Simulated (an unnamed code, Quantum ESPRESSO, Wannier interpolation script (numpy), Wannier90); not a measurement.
# 1 ML Fe on Ta(001), 1 substrate layers: intrinsic Hall effects, part 3 of 3

Wanted: a Wannier model of 1 ML Fe on Ta(001), 1 substrate layers with spin–orbit coupling, checked against the run, and its Hall response.

unnamed code; PBE, plane waves, spinors with spin–orbit coupling; Wannier interpolation.

So far. Step 4 (Berry-phase sums): On the meshes from coarse to fine the spin Hall component z:xy at 300 K reads -0.244, -0.245 and -0.245 (hbar/e) e²/h. The last step changes it by under 1 %, so at the Fermi energy the sum has settled for this model.

## Step 5: Another try

Level of this step: Wannier interpolation of PBE plane-wave DFT on spinors with spin-orbit coupling, norm-conserving fully relativistic potentials; rigid bands, intrinsic parts; majority spin along the axis (Wannier interpolation script (numpy)).

One choice of the model is changed to see whether the results hang on it: a higher frozen window.

Contents of berry.in:

```
seed = w
model = projections
fermi_energy = 0.05249
temperature = 300
threads = 2
electrons = 13
moments = -0.000 -0.000 -0.587  0.000 0.000 2.466
meshes = 48 48 1  104 104 1
reduce_mesh = true
outer_window = -6.12 38.04
subspace_iterations = 15
spread_steps = 150
start = atomic
broadening = 0.1
frozen_window = -6.12 6.05
bands_file = bands.tsv
path = 0 0 0  0 0.5 0  0.5 0.5 0  0 0 0
check_window = 1.5
```

On the command line:

```console
$ python berry.py berry.in
```

The program printed:

```text
Wannier interpolation of Berry-phase quantities

 bands 225, functions 36, k-points 16 (4 4 1), neighbours 6
 states in the outer window: 174 to 208; frozen: 26 to 31
 subspace: Omega_I = 51.1325 A^2 after 15 iterations; least singular value of the projections 6.27e-04; spread descent 150 steps; share on the trial orbitals 0.9428
 total spread 93.4793 A^2
   n      centre (A)                     spread (A^2)
   1    0.0000    0.0000    6.9307     3.6688
   2    0.0000    0.0000    6.9454     3.7039
   3    0.0000    0.0000    4.2131     7.1291
   4    0.0000    0.0000    4.2559     6.8424
   5    0.0000    0.0000    6.5054     2.3789
   6    0.0000    0.0000    6.8035     3.7845
[...]
sums are averaged over 8 operations of the point group (4 with time reversal)
 Fermi level of the model for 13 electrons at 300 K: 0.0299 eV (-23 meV from the typed one)

 bands on the path within 1.5 eV of the Fermi level: miss against the run's own, r.m.s. 39.1 meV, largest 231 meV (868 levels)
 model ready after 8 s

 anomalous Hall conductivity at the Fermi level (S/cm)
   mesh            T = 0: yz          zx          xy    |  T: yz          zx          xy       seconds   points summed
   48   48    1          0.0         0.0       -46.0  |         0.0         0.0         5.5       2.8      2304
  104  104    1          0.0         0.0        41.0  |         0.0         0.0        98.3       2.0      1680
 mesh 48 48 1: spin Hall z:xy x:yz y:zx    -263.2     -19.4     -37.1; orbital     879.9     -45.9     495.6; Nernst   0.000   0.000   1.665
 mesh 104 104 1: spin Hall z:xy x:yz y:zx    -314.2     -19.8     -51.0; orbital     892.2     -43.4     505.6; Nernst   0.000   0.000   1.548
 largest part removed by the averaging on the shifted mesh 48 48 1 (noise of model and mesh): ahc 3, shc 28, ohc 49

 at the Fermi level, T = 300 K: states below 13.000, density of states 3.367 /eV a cell
 anomalous Nernst conductivity yz zx xy (A/(m K)):     0.000     0.000     1.548
 plasma energies xx yy zz (eV):    1.803    1.803    0.000
 spin moment of the model (muB):    0.000    0.000    1.695
 orbital moment about the atoms (muB):   0.0000   0.0000   0.2920
 spin Hall conductivity ((hbar/e) S/cm); rows current, columns field
   x         0.0        0.0        0.0
             0.0        0.0      -19.8
             0.0       51.0        0.0
   y         0.0        0.0       19.8
             0.0        0.0        0.0
           -51.0        0.0        0.0
   z         0.0     -314.2        0.0
           314.2        0.0        0.0
             0.0        0.0        0.0
 orbital (atom-centred) Hall conductivity ((hbar/e) S/cm); rows current, columns field
   x         0.0        0.0        0.0
             0.0        0.0      -43.4
             0.0     -505.6        0.0
   y         0.0        0.0       43.4
             0.0        0.0        0.0
           505.6        0.0        0.0
   z         0.0      892.2        0.0
          -892.2        0.0        0.0
             0.0        0.0        0.0
 Berry curvature dipole D_ab:   0.0000  -0.0027   0.0000   0.0027   0.0000   0.0000   0.0000   0.0000   0.0000

[...]
done after 13 s
```

Wall time 13 s (2 threads of Arm Neoverse V2, shared host); peak memory 0.41 GiB.

Read from the output:

```yaml
gauge_invariant_spread: 51.13 Å²
miss_along_the_path_near_the_fermi_energy_r_m_s: 0.03908 eV
miss_along_the_path_near_the_fermi_energy_largest: 0.2307 eV
total_spread: 93.48 Å²
```

On the same mesh the Hall value goes from -0.143 to 0.389 e²/h, a change of 371 %, so this choice matters. The Nernst value goes from -3.8 to 2.4 nA/K.

## Step 6: Another try

One choice of the model is changed to see whether the results hang on it: no averaging over the point group.

Contents of berry.in:

```
seed = w
model = projections
fermi_energy = 0.05249
temperature = 300
threads = 2
electrons = 13
moments = -0.000 -0.000 -0.587  0.000 0.000 2.466
meshes = 48 48 1
outer_window = -6.12 38.04
frozen_window = -6.12 3.05
subspace_iterations = 15
spread_steps = 150
start = atomic
broadening = 0.1
symmetrise = false
reduce_mesh = false
bands_file = bands.tsv
path = 0 0 0  0 0.5 0  0.5 0.5 0  0 0 0
check_window = 1.5
```

On the command line:

```console
$ python berry.py berry.in
```

The program printed:

```text
Wannier interpolation of Berry-phase quantities

 bands 225, functions 36, k-points 16 (4 4 1), neighbours 6
 states in the outer window: 174 to 208; frozen: 21 to 24
 subspace: Omega_I = 32.5647 A^2 after 15 iterations; least singular value of the projections 1.14e-01; spread descent 44 steps; share on the trial orbitals 0.9551
 total spread 45.8693 A^2
   n      centre (A)                     spread (A^2)
   1    0.0000    0.0000    7.8638     1.2089
   2    0.0000    0.0000    7.8656     1.1985
   3    0.0000    0.0000    5.6594     1.8091
   4    0.0000    0.0000    5.6804     1.7344
   5    0.0000    0.0000    6.3939     1.9818
   6    0.0000    0.0000    6.4005     1.9653
[...]
sums are averaged over 1 operations of the point group (0 with time reversal)
 Fermi level of the model for 13 electrons at 300 K: 0.0447 eV (-8 meV from the typed one)

 bands on the path within 1.5 eV of the Fermi level: miss against the run's own, r.m.s. 22.7 meV, largest 108 meV (866 levels)
 model ready after 7 s

 anomalous Hall conductivity at the Fermi level (S/cm)
   mesh            T = 0: yz          zx          xy    |  T: yz          zx          xy       seconds   points summed
   48   48    1          0.3         0.0        33.3  |        -0.1        -0.1       -32.0       2.7      2304
 mesh 48 48 1: spin Hall z:xy x:yz y:zx     -61.7     -12.4     -51.4; orbital     916.1     -61.5     624.2; Nernst   0.000   0.000  -2.548
 largest part removed by the averaging on the shifted mesh 48 48 1 (noise of model and mesh): ahc 0, shc 0, ohc 0

 at the Fermi level, T = 300 K: states below 13.000, density of states 3.743 /eV a cell
 anomalous Nernst conductivity yz zx xy (A/(m K)):     0.000     0.000    -2.548
 plasma energies xx yy zz (eV):    1.843    1.802    0.000
 spin moment of the model (muB):    0.000    0.000    1.712
 orbital moment about the atoms (muB):   0.0002   0.0003   0.2513
 spin Hall conductivity ((hbar/e) S/cm); rows current, columns field
   x         0.5       -2.7        0.0
            -6.7       -7.9      -12.4
            -1.5       51.6        0.0
   y         7.8        6.7       12.4
             2.7       -0.1        0.0
           -51.4        1.9        0.0
   z        -0.6      -61.7        0.1
            61.9        0.3        0.0
             0.7       -0.9        0.0
 orbital (atom-centred) Hall conductivity ((hbar/e) S/cm); rows current, columns field
   x         6.7        5.9       -0.1
             6.7        0.3      -61.5
            -2.0     -624.6       -0.1
   y        -0.3       -6.1       61.4
            -6.0       -6.7        0.1
           624.2        1.8        0.1
   z         2.8      916.1       -0.4
          -917.0       -2.6        0.4
             2.2       -2.0        0.0
 Berry curvature dipole D_ab:  -0.0001   0.0013   0.0005  -0.0007   0.0001  -0.0013   0.0000   0.0000   0.0000

[...]
done after 10 s
```

Wall time 11 s (2 threads); peak memory 0.41 GiB.

Read from the output:

```
gauge-invariant spread                             : 32.56 Å²
miss along the path near the Fermi energy, r.m.s.  : 0.02272 eV
miss along the path near the Fermi energy, largest : 0.1078 eV
total spread                                       : 45.87 Å²
```

On the same mesh the Hall value goes from -0.129 to -0.127 e²/h, a change of 1.9 %, so on this mesh it hardly hangs on this choice. The Nernst value goes from -3.9 to -3.9 nA/K.

## Step 7: Results

```yaml
state: ferrimagnetic
anomalous_hall_conductivity_at_300_k_sigma_xy: -0.149 e²/h
anomalous_nernst_conductivity_at_300_k: -3.8 nA/K, in doubt
spin_hall_conductivity_z_xy_spin_current_field_at_300_k: -0.245 (hbar/e) e²/h
wannier_functions: 36, miss along the path 23 meV r.m.s. near the Fermi energy
```

In words: At 300 K the intrinsic Hall conductivity of the sheet is -0.149 e²/h (in doubt, see below). The spin Hall conductivity z:xy is -0.245 (hbar/e) e²/h. Within ±1.0 eV this spin Hall component is largest in size, about -1.8, with the Fermi energy shifted by 0.35 eV, and it changes sign in that range; away from zero shift the mesh wasn't checked. In doubt: the Hall value (on a common mesh another Wannier model of this state gives 0.389 against -0.143 for one component), the Nernst value (on a common mesh another Wannier model of this state gives 2.37 against -3.83 for one component) and the spin Hall value (on a common mesh another Wannier model of this state gives -1.24 against -0.245 for one component). A shift of the Fermi energy by ±0.1 eV moves the largest component between -2.30 and 0.546 e²/h, so doping, disorder or another functional can change it much. The curve is so steep there that the model's miss of 23 meV alone stands for about 0.33 e²/h. The curvature on the map reaches about 76 Å². In the results only the spin Hall component with the spin along the moments is given; where spin–orbit splittings are small, it also hangs on the damping of close pairs (0.02 eV here). Only the intrinsic part is computed; wherever there are carriers, scattering adds side-jump and skew parts of either sign. The typed magnetic state was kept; it was not shown to be the lowest, and a real sample may order otherwise. The atoms were not relaxed.

[Logs and program files are shortened in this print: banners, set-up blocks, solver, clock and traceback lines can be left out without a mark of their own.]

[Logs are printed without paths, hosts, clocks, repeated set-up lines and the standing remarks that a program may print on its own settings, such as how far it seeks lower states.]

[Hosts, paths, dates, database ids (printed as entryN), source tags and the programs' standing remarks are cut or masked in the printed files.]

[Where a cell is said to come from a database of computed structures, the database is the Materials Project.]

[Lattice constants of own cells that a recipe calls measured were typed without a cited source.]

[This study's Quantum ESPRESSO runs used version 7.5.]
